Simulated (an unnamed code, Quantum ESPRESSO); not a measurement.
# SrNb (Pm-3m): from the cell to the phonon bands, part 2 of 3

How does SrNb (Pm-3m) vibrate, and is this structure a minimum?

Quantum ESPRESSO 7.5; DFT PBE, scalar-relativistic, plane waves, SPMS norm-conserving pseudopotentials.

So far. Step 2 (A first look): No gap opens on this mesh, so smearing is kept; the start stands at -5.8 GPa. Step 4 (Self-consistent run for the response): The cell stands at -0.013 GPa, close enough for phonons. The relaxed cell has a = 3.829 Å (conventional setting).

The structure was built from a prototype and need not be the compound's stable phase.

## (5) Phonons on a q mesh

Linear response treats each wavevector in the unit cell, with no supercell; the 2×2×2 mesh fixes the range of the force constants to be had.

ph.in reads:

```
phonons
&INPUTPH
  prefix       = 'x'
  outdir       = './tmp'
  fildyn       = 'x.dyn'
  tr2_ph       = 1.0d-18
  alpha_mix(1) = 0.4
  nmix_ph      = 8
  ldisp        = .true.
  nq1          = 2
  nq2          = 2
  nq3          = 2
/
```

Launch:

```sh
OMP_NUM_THREADS=1 mpirun -n 4 ph.x -nk 4 -in ph.in > ph.out
```

Log:

```text
[banners, grids, parts of the stress and lines that vanish by symmetry left out]
[banner, memory and clock lines left out]
Program PHONON v.7.5

     ./tmp/x.save/

     IMPORTANT: XC functional enforced from input :
     Exchange-correlation= PBE
                           (   1   4   3   4   0   0   0)
     Any further DFT definition will be discarded
     Please, verify this is what you really want

     G-vector sticks info

     Reading collected, re-writing distributed wavefunctions in ./tmp/

     Dynamical matrices for ( 2, 2, 2)  uniform grid of q-points
     (   4 q-points):
       N         xq(1)         xq(2)         xq(3)
       1   0.000000000   0.000000000   0.000000000
       2   0.000000000   0.000000000  -0.500000000
       3   0.000000000  -0.500000000  -0.500000000
       4  -0.500000000  -0.500000000  -0.500000000

     Number and degeneracy of irreps per q-point
       N         xq(1)         xq(2)         xq(3)   N irreps
       1   0.000000000   0.000000000   0.000000000       2
        3   3
       2   0.000000000   0.000000000  -0.500000000       4
        1   2   1   2
       3   0.000000000  -0.500000000  -0.500000000       4
        1   1   2   2
       4  -0.500000000  -0.500000000  -0.500000000       2
        3   3

     Calculation of q =    0.0000000   0.0000000   0.0000000

     phonons

     bravais-lattice index     =            0
     lattice parameter (alat)  =       7.2363  a.u.
     unit-cell volume          =     378.9142 (a.u.)^3
     number of atoms/cell      =            2
     number of atomic types    =            2
     kinetic-energy cut-off    =      60.0000  Ry
     charge density cut-off    =     240.0000  Ry
     convergence threshold     =      1.0E-18
     beta                      =       0.4000
     number of iterations used =            8
     Exchange-correlation= PBE
                           (   1   4   3   4   0   0   0)

     celldm(1)=    7.23625  celldm(2)=    0.00000  celldm(3)=    0.00000
     celldm(4)=    0.00000  celldm(5)=    0.00000  celldm(6)=    0.00000

     crystal axes: (cart. coord. in units of alat)
               a(1) = (  1.0000  0.0000  0.0000 )
               a(2) = (  0.0000  1.0000  0.0000 )
               a(3) = (  0.0000  0.0000  1.0000 )

     reciprocal axes: (cart. coord. in units 2 pi/alat)
               b(1) = (  1.0000  0.0000  0.0000 )
               b(2) = (  0.0000  1.0000  0.0000 )
               b(3) = (  0.0000  0.0000  1.0000 )

     Atoms inside the unit cell:

     Cartesian axes

     site n.  atom      mass           positions (alat units)
        1  Nb     92.9064   tau(    1) = (    0.00000    0.00000    0.00000  )
        2  Sr     87.6200   tau(    2) = (    0.50000    0.50000    0.50000  )

     Computing dynamical matrix for
                    q = (   0.0000000   0.0000000   0.0000000 )

     49 Sym.Ops. (with q -> -q+G )

     G cutoff =  318.3309  (  23847 G-vectors)     FFT grid: ( 36, 36, 36)

     number of k points=    35  Methfessel-Paxton smearing, width (Ry)=  0.0200

     PseudoPot. # 1 for Nb read from file:
     ./pseudo/Nb.upf
     Pseudo is Norm-conserving + core correction, Zval = 13.0
     Using radial grid of 1680 points,  6 beta functions with:
                l(1) =   0
                l(2) =   0
                l(3) =   1
                l(4) =   1
                l(5) =   2
                l(6) =   2

     PseudoPot. # 2 for Sr read from file:
     ./pseudo/Sr.upf
     Pseudo is Norm-conserving + core correction, Zval = 10.0
     Using radial grid of 1836 points,  6 beta functions with:
                l(1) =   0
                l(2) =   0
                l(3) =   1
                l(4) =   1
                l(5) =   2
                l(6) =   2

     Mode symmetry, O_h (m-3m)  point group:

     Atomic displacements:
     There are    2 irreducible representations

     Representation     1      3 modes -  To be done

     Representation     2      3 modes -  To be done

     Alpha used in Ewald sum =   2.3000

     Representation #   1 modes #   1   2   3

     Self-consistent Calculation
      iter #   1   av.it.:   5.4
      thresh= 1.000E-02 alpha_mix =  0.400 |ddv_scf|^2 =  1.250E-06
      iter #   2   av.it.:  10.3
      thresh= 1.118E-04 alpha_mix =  0.400 |ddv_scf|^2 =  2.427E-08
      iter #   3   av.it.:  10.6
      thresh= 1.558E-05 alpha_mix =  0.400 |ddv_scf|^2 =  2.957E-09
      iter #   4   av.it.:  11.1
      thresh= 5.438E-06 alpha_mix =  0.400 |ddv_scf|^2 =  1.649E-10
      iter #   5   av.it.:  11.7
      thresh= 1.284E-06 alpha_mix =  0.400 |ddv_scf|^2 =  1.154E-12
      iter #   6   av.it.:  11.8
      thresh= 1.074E-07 alpha_mix =  0.400 |ddv_scf|^2 =  1.051E-13
      iter #   7   av.it.:  11.2
      thresh= 3.242E-08 alpha_mix =  0.400 |ddv_scf|^2 =  9.293E-15
      iter #   8   av.it.:  11.6
      thresh= 9.640E-09 alpha_mix =  0.400 |ddv_scf|^2 =  1.448E-16
      iter #   9   av.it.:  11.6
      thresh= 1.203E-09 alpha_mix =  0.400 |ddv_scf|^2 =  5.320E-19

     End of self-consistent calculation

     Convergence has been achieved

     Representation #   2 modes #   4   5   6

     Self-consistent Calculation
      iter #   1   av.it.:   6.2
      thresh= 1.000E-02 alpha_mix =  0.400 |ddv_scf|^2 =  3.259E-06
      iter #   2   av.it.:  10.5
      thresh= 1.805E-04 alpha_mix =  0.400 |ddv_scf|^2 =  4.383E-08
      iter #   3   av.it.:  10.9
      thresh= 2.094E-05 alpha_mix =  0.400 |ddv_scf|^2 =  5.543E-09
      iter #   4   av.it.:  11.0
      thresh= 7.445E-06 alpha_mix =  0.400 |ddv_scf|^2 =  2.753E-10
      iter #   5   av.it.:  12.0
      thresh= 1.659E-06 alpha_mix =  0.400 |ddv_scf|^2 =  1.600E-12
[...]
End of self-consistent calculation

     Convergence has been achieved

     Number of q in the star =    1
     List of q in the star:
          1   0.000000000   0.000000000   0.000000000

     Diagonalizing the dynamical matrix

     q = (    0.000000000   0.000000000   0.000000000 )

 **************************************************************************
     freq (    1) =      -0.042893 [THz] =      -1.430745 [cm-1]
     freq (    2) =      -0.042893 [THz] =      -1.430745 [cm-1]
     freq (    3) =      -0.042893 [THz] =      -1.430745 [cm-1]
     freq (    4) =       4.715282 [THz] =     157.284873 [cm-1]
     freq (    5) =       4.715282 [THz] =     157.284873 [cm-1]
     freq (    6) =       4.715282 [THz] =     157.284873 [cm-1]
 **************************************************************************

     Mode symmetry, O_h (m-3m)  point group:

     freq (   1-   3) =         -1.4  [cm-1]   --> T_1u G_15  G_4- I
     freq (   4-   6) =        157.3  [cm-1]   --> T_1u G_15  G_4- I

     Calculation of q =    0.0000000   0.0000000  -0.5000000
     [... set-up and bands at k+q left out ...]

     Mode symmetry, D_4h(4/mmm) point group:

     Atomic displacements:
     There are    4 irreducible representations

     Representation     1      1 modes -  To be done

     Representation     2      2 modes -  To be done

     Representation     3      1 modes -  To be done

     Representation     4      2 modes -  To be done

     Message from routine init_vloc:
     Interpolation table for Vloc re-allocated

     Alpha used in Ewald sum =   2.3000

     Representation #   1 mode #   1

     Self-consistent Calculation

[...]
End of self-consistent calculation

     Convergence has been achieved

     Representation #   2 modes #   2   3

     Self-consistent Calculation

[...]
End of self-consistent calculation

     Convergence has been achieved

     Representation #   3 mode #   4

     Self-consistent Calculation

[...]
End of self-consistent calculation

     Convergence has been achieved

     Representation #   4 modes #   5   6

     Self-consistent Calculation

[...]
End of self-consistent calculation

     Convergence has been achieved

     Number of q in the star =    3
     List of q in the star:
          1   0.000000000   0.000000000  -0.500000000
          2   0.000000000  -0.500000000   0.000000000
          3  -0.500000000   0.000000000   0.000000000

     Diagonalizing the dynamical matrix

     q = (    0.000000000   0.000000000  -0.500000000 )

 **************************************************************************
     freq (    1) =      -3.214178 [THz] =    -107.213448 [cm-1]
     freq (    2) =       3.014647 [THz] =     100.557788 [cm-1]
     freq (    3) =       3.014647 [THz] =     100.557788 [cm-1]
     freq (    4) =       3.048771 [THz] =     101.696069 [cm-1]
     freq (    5) =       3.048771 [THz] =     101.696069 [cm-1]
     freq (    6) =       4.057653 [THz] =     135.348739 [cm-1]
 **************************************************************************

     Mode symmetry, D_4h(4/mmm) point group:

     freq (   1-   1) =       -107.2  [cm-1]   --> A_2u X_4' M_4'
     freq (   2-   3) =        100.6  [cm-1]   --> E_g  X_5  M_5
     freq (   4-   5) =        101.7  [cm-1]   --> E_u  X_5' M_5'
     freq (   6-   6) =        135.3  [cm-1]   --> A_1g X_1  M_1

     Calculation of q =    0.0000000  -0.5000000  -0.5000000
     [... set-up and bands at k+q left out ...]

     Mode symmetry, D_4h(4/mmm) point group:

     Atomic displacements:
     There are    4 irreducible representations

     Representation     1      1 modes -  To be done

     Representation     2      1 modes -  To be done

     Representation     3      2 modes -  To be done

     Representation     4      2 modes -  To be done

     Alpha used in Ewald sum =   2.3000

     Representation #   1 mode #   1

     Self-consistent Calculation

[...]
End of self-consistent calculation

     Convergence has been achieved

     Representation #   2 mode #   2

     Self-consistent Calculation

[...]
End of self-consistent calculation

     Convergence has been achieved

     Representation #   3 modes #   3   4

     Self-consistent Calculation

[...]
End of self-consistent calculation

     Convergence has been achieved

     Representation #   4 modes #   5   6

     Self-consistent Calculation

[...]
End of self-consistent calculation

     Convergence has been achieved

     Number of q in the star =    3
     List of q in the star:
          1   0.000000000  -0.500000000  -0.500000000
          2  -0.500000000  -0.500000000   0.000000000
          3  -0.500000000   0.000000000  -0.500000000

     Diagonalizing the dynamical matrix

     q = (    0.000000000  -0.500000000  -0.500000000 )

 **************************************************************************
     freq (    1) =      -3.999865 [THz] =    -133.421146 [cm-1]
     freq (    2) =      -3.999865 [THz] =    -133.421146 [cm-1]
     freq (    3) =       2.493977 [THz] =      83.190114 [cm-1]
     freq (    4) =       3.556132 [THz] =     118.619782 [cm-1]
     freq (    5) =       4.420880 [THz] =     147.464689 [cm-1]
     freq (    6) =       4.420880 [THz] =     147.464689 [cm-1]
 **************************************************************************

     Mode symmetry, D_4h(4/mmm) point group:

     freq (   1-   2) =       -133.4  [cm-1]   --> E_u  X_5' M_5'
     freq (   3-   3) =         83.2  [cm-1]   --> B_1u X_2' M_2'
     freq (   4-   4) =        118.6  [cm-1]   --> A_2u X_4' M_4'
     freq (   5-   6) =        147.5  [cm-1]   --> E_u  X_5' M_5'

     Calculation of q =   -0.5000000  -0.5000000  -0.5000000
     [... set-up and bands at k+q left out ...]

     Mode symmetry, O_h (m-3m)  point group:

     Atomic displacements:
     There are    2 irreducible representations

     Representation     1      3 modes -  To be done

     Representation     2      3 modes -  To be done

     Alpha used in Ewald sum =   2.3000

     Representation #   1 modes #   1   2   3

     Self-consistent Calculation

[...]
End of self-consistent calculation

     Convergence has been achieved

     Representation #   2 modes #   4   5   6

     Self-consistent Calculation

[...]
iter #   4   av.it.:  11.6
      thresh= 9.745E-06 alpha_mix =  0.400 |ddv_scf|^2 =  2.141E-10

      iter #   5   av.it.:  12.0
      thresh= 1.463E-06 alpha_mix =  0.400 |ddv_scf|^2 =  4.335E-12

      iter #   6   av.it.:  12.0
      thresh= 2.082E-07 alpha_mix =  0.400 |ddv_scf|^2 =  4.406E-13

      iter #   7   av.it.:  11.4
      thresh= 6.638E-08 alpha_mix =  0.400 |ddv_scf|^2 =  5.581E-15

      iter #   8   av.it.:  11.7
      thresh= 7.471E-09 alpha_mix =  0.400 |ddv_scf|^2 =  1.498E-16

      iter #   9   av.it.:  11.5
      thresh= 1.224E-09 alpha_mix =  0.400 |ddv_scf|^2 =  8.926E-18

      iter #  10   av.it.:  11.6
      thresh= 2.988E-10 alpha_mix =  0.400 |ddv_scf|^2 =  3.330E-20

     End of self-consistent calculation

     Convergence has been achieved

     Number of q in the star =    1
     List of q in the star:
          1  -0.500000000  -0.500000000  -0.500000000

     Diagonalizing the dynamical matrix

     q = (   -0.500000000  -0.500000000  -0.500000000 )

 **************************************************************************
     freq (    1) =      -3.549962 [THz] =    -118.413971 [cm-1]
     freq (    2) =      -3.549962 [THz] =    -118.413971 [cm-1]
     freq (    3) =      -3.549962 [THz] =    -118.413971 [cm-1]
     freq (    4) =       3.646718 [THz] =     121.641414 [cm-1]
     freq (    5) =       3.646718 [THz] =     121.641414 [cm-1]
     freq (    6) =       3.646718 [THz] =     121.641414 [cm-1]
 **************************************************************************

     Mode symmetry, O_h (m-3m)  point group:

     freq (   1-   3) =       -118.4  [cm-1]   --> T_1u G_15  G_4-
     freq (   4-   6) =        121.6  [cm-1]   --> T_2g G_25' G_5+


[key lines of the parts left out:]
the Fermi energy is    10.6399 ev
```

Read from the output:

- largest acoustic frequency at the zone centre before the sum rule: -1.43 cm⁻¹
- highest optical zone-centre mode (no LO-TO term): 157.3 cm⁻¹
- lowest optical zone-centre mode: 157.3 cm⁻¹
- lowest mode on the q mesh (acoustic ones at the zone centre apart): -133.4 cm⁻¹

Frequencies (cm⁻¹) at each irreducible wavevector; negative means imaginary. Frequencies by wavevector:

```tsv
q (fractions)	star	mode 1	mode 2	mode 3	mode 4	mode 5	mode 6
0 0 0	1	-1.43	-1.43	-1.43	157.3	157.3	157.3
0 0 -0.5	3	-107.2	100.6	100.6	101.7	101.7	135.3
0 -0.5 -0.5	3	-133.4	-133.4	83.19	118.6	147.5	147.5
-0.5 -0.5 -0.5	1	-118.4	-118.4	-118.4	121.6	121.6	121.6
```

The acoustic modes at Γ come out as far as 1.4 cm⁻¹ from zero, where they should vanish, a small numerical error.

## (6) Force constants in real space

The dynamical matrices of the mesh are Fourier-transformed to force constants in real space.

q2r.in reads:

```
&INPUT
  fildyn = 'x.dyn'
  zasr   = 'simple'
  flfrc  = 'x.fc'
/
```

Launch:

```sh
q2r.x < q2r.in > q2r.out
```

Log:

```text
[banners, grids, parts of the stress and lines that vanish by symmetry left out]
[banner, memory and clock lines left out]
Program Q2R v.7.5

  reading grid info from file x.dyn0

  reading force constants from file x.dyn1
  Dielectric Tensor not found
  nqs=            1
 q=   0.00000000  0.00000000  0.00000000
  reading force constants from file x.dyn2
  nqs=            3
 q=   0.00000000  0.00000000 -0.50000000
[...]
reading force constants from file x.dyn3
  nqs=            3
[...]
q=  -0.50000000  0.00000000 -0.50000000
  reading force constants from file x.dyn4
  nqs=            1
 q=  -0.50000000 -0.50000000 -0.50000000

      q-space grid ok, #points =    8

      fft-check success (sum of imaginary terms < 10^-12)
```

## (7) Interpolated phonon bands

From the force constants any wavevector is cheap; points of the mesh come back as solved, but for the sum rule and, in polar crystals, the LO-TO term at Γ; the rest is interpolation.

matdyn.in reads:

```
&INPUT
  asr              = 'simple'
  flfrc            = 'x.fc'
  flfrq            = 'x.freq'
  flvec            = 'x.modes'
  q_in_band_form   = .true.
  q_in_cryst_coord = .true.
/
8
  0.0000000   0.0000000   0.0000000  12  ! GAMMA
  0.0000000   0.5000000   0.0000000  12  ! X
  0.5000000   0.5000000   0.0000000  12  ! M
  0.0000000   0.0000000   0.0000000  12  ! GAMMA
  0.5000000   0.5000000   0.5000000  12  ! R
  0.0000000   0.5000000   0.0000000   1  ! X
  0.5000000   0.5000000   0.5000000  12  ! R
  0.5000000   0.5000000   0.0000000   1  ! M
```

Launch:

```sh
matdyn.x -in matdyn.in > matdyn.out
```

Log:

```text
[banner, memory and clock lines left out]
Program MATDYN v.7.5

 mass for atomic type   1 not given; uses mass from file x.fc
 mass for atomic type   2 not given; uses mass from file x.fc
     Message from routine matdyn:
     Z* not found in file x.fc, TO-LO splitting at q=0 will be absent!
     Message from routine matdyn:
     Z* not found in file x.fc, TO-LO splitting at q=0 will be absent!

Note: The following floating-point exceptions are signalling: IEEE_UNDERFLOW_FLAG
```

Numbers from this step:

| Item | Value |
| --- | --- |
| lowest frequency on the path | -133.4 cm⁻¹ |

Matdyn.x, sum rule simple. Phonon branches along the path, in cm⁻¹:

```tsv
point	branch 1	branch 2	branch 3	branch 4	branch 5	branch 6
Γ	0	0	0	157	157	157
halfway	-61	51	51	140	142	142
X	-107	101	101	102	102	135
halfway	-123	-71	92	110	128	146
M	-133	-133	83	119	148	148
halfway	-88	-24	68	121	131	147
Γ	0	0	0	157	157	157
halfway	-70	-70	-45	122	133	133
R	-118	-118	-118	122	122	122
halfway	-126	-67	-26	111	123	144
X	-107	101	101	102	102	135
jump to R	-118	-118	-118	122	122	122
halfway	-127	-127	5	104	136	136
M	-133	-133	83	119	148	148
```

The phonon branches as a text plot (rows in cm⁻¹):

```
    151 |***        ******************               **        **
    139 |   ***********  **  ***    * **          ***  ***   **
    127 |     *    *       ****      *  *************     ***
    115 |      *  * ********          **        *******    **  **
    103 |       ****                                 *****   *
     91 |      * * ***   **                            *      **
     79 |     *       ***  **                          *      * *
     66 |         *                  **               *
     54 |   **               **        *             *
     42 |                    ***    *                 *
     30 |  *                   **
     18 | *                     ** *
      6 |*                       **                          *
     -6 |*                         *
    -18 | *                      *  *
    -30 |  *                    *    *              *
    -43 |          *           *      * *            *
    -55 |                     *        *                    *
    -67 |   *               *           *          **
    -79 |    *               *           *        **
    -91 |     *     *      *              *
   -103 |      **    *      *             **     **     ** *
   -115 |        ***      **               ******     **  **
   -127 |           ******                       *****      *****
         Γ      X      M          Γ            R        X|R     M
```

Lowest modes at the softest wavevector of the mesh; phase exp(i q.(R + tau)). Modes at q = (0.000, 0.500, 0.500), with each element's share of the kinetic energy (negative means imaginary):

```tsv
mode	frequency (cm⁻¹)	Nb %	Sr %
1	-133.4	88	12
2	-133.4	88	12
3	83.2	0	100
4	118.6	100	0
5	147.5	12	88
6	147.5	12	88
```

Displacements in mode 2 (-133.4 cm⁻¹), the largest set to 1, in the home cell:
```
Nb1 0.00 0.00 1.00
Sr2 0.00 0.38 0.00
```

Displacements in mode 5 (147.5 cm⁻¹), the largest set to 1, in the home cell:
```
Nb1  0.00  0.35  0.00
Sr2  0.00  0.00 -1.00
```

Force constants by pair (phonopy on the run's constants); pairs near half the supercell's span include their periodic images. Pair force constants, by row:

```tsv
atom	neighbour	distance (Å)	third of the trace (eV/Å²)	along the pair's line (eV/Å²)
Nb1	itself	0	-0.2158	–
Nb1	Sr	3.316	-0.5128	-1.57
Nb1	Nb	3.829	1.417	4.21
Nb1	Nb	5.415	-0.0428	-0.1961
Nb1	Nb	6.632	0.1969	0.1969
Sr2	itself	0	4.317	–
Sr2	Nb	3.316	-0.5128	-1.57
Sr2	Sr	3.829	-0.1176	-1.105
Sr2	Sr	5.415	0.0394	0.0922
Sr2	Sr	6.632	0.0201	0.0201
```

Mode patterns, pair constants, displacements and means over the zone were worked out by phonopy from the force constants of q2r.x.

The path dips to 133i cm⁻¹.

(Continued in part 3 of 3.)

[Host names and launcher messages were left out of these logs when they were recorded.]

[Logs are printed without paths, hosts, clocks, repeated set-up lines and the standing remarks that a program may print on its own settings, such as how far it seeks lower states.]

[Hosts, paths, dates, database ids (printed as entryN), source tags and the programs' standing remarks are cut or masked in the printed files.]
